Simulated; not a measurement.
## Finding the fault: random fluorite-type alloy of CaF2 and CdF2 (96 atoms)

Program: an electronic-structure code. The cell: 28 Ca, 64 F and 4 Cd.

input.yaml reads:

```yaml
crystal:
  lattice:
    - [10.9078, 0.0, 0.0]
    - [0.0, 10.9078, 0.0]
    - [0.0, 0.0, 10.9078]
  atoms:
    - { symbol: Ca, position: [0.99783, 0.99579, 0.99435] }
    - { symbol: F, position: [0.12149, 0.12206, 0.12149] }
    - { symbol: F, position: [0.36891, 0.37627, 0.37206] }
    - { symbol: Ca, position: [0.99107, 0.24036, 0.23879] }
    - { symbol: F, position: [0.14016, 0.37774, 0.38027] }
    - { symbol: F, position: [0.36476, 0.1243, 0.14666] }
    - { symbol: Ca, position: [0.25046, 0.00269, 0.24396] }
    - { symbol: F, position: [0.39038, 0.1281, 0.3625] }
    - { symbol: F, position: [0.12033, 0.38617, 0.1299] }
    - { symbol: Ca, position: [0.25598, 0.24726, 0.98745] }
    - { symbol: F, position: [0.36769, 0.36032, 0.12771] }
    - { symbol: F, position: [0.11484, 0.11492, 0.37951] }
    - { symbol: Ca, position: [0.00576, 0.01053, 0.50083] }
    - { symbol: F, position: [0.13184, 0.1279, 0.62748] }
    - { symbol: F, position: [0.36187, 0.36522, 0.88158] }
    - { symbol: Ca, position: [0.00687, 0.24084, 0.76357] }
    - { symbol: F, position: [0.11577, 0.36651, 0.87479] }
    - { symbol: F, position: [0.37137, 0.11478, 0.62486] }
    [... 72 atom lines left out ...]
    - { symbol: Ca, position: [0.75942, 0.50497, 0.75304] }
    - { symbol: F, position: [0.86935, 0.62683, 0.88031] }
    - { symbol: F, position: [0.62566, 0.88555, 0.61252] }
    - { symbol: Ca, position: [0.75454, 0.75079, 0.49065] }
    - { symbol: F, position: [0.87039, 0.87526, 0.6224] }
    - { symbol: F, position: [0.62959, 0.61927, 0.87473] }
kpoints:
  mp_grid: { grid: [1, 1, 1] }
hamiltonian:
  xc: pbe
scf:
  occupations: { method: fixed }
  convergence: { dr2_threshold: 0.0 }
  max_iter: 50
output:
  forces: true
```

Started as:

```
$ dft run input.yaml --threads 4 --pin off --max-ram 8192MiB --backend cpu --events-out ev --progress --plain --runs-dir out
```

What it wrote:

```text
Error: invalid value for `scf.convergence.dr2_threshold`: must be finite and > 0; got 0 eV
```

Run time: 0.01 s. Hardware: 4 threads of Arm Neoverse V1, shared host; peak memory 0.15 GiB.

What is at fault here, and what would mend it?

A threshold that can't be met: scf.convergence.dr2_threshold = 0.0.

The fix is to take out scf.convergence.dr2_threshold.

The program refused it before any cycle.

[Logs are printed without paths, hosts, clocks, repeated set-up lines and the standing remarks that a program may print on its own settings, such as how far it seeks lower states.]

[Hosts, paths, dates, database ids (printed as entryN), source tags and the programs' standing remarks are cut or masked in the printed files.]
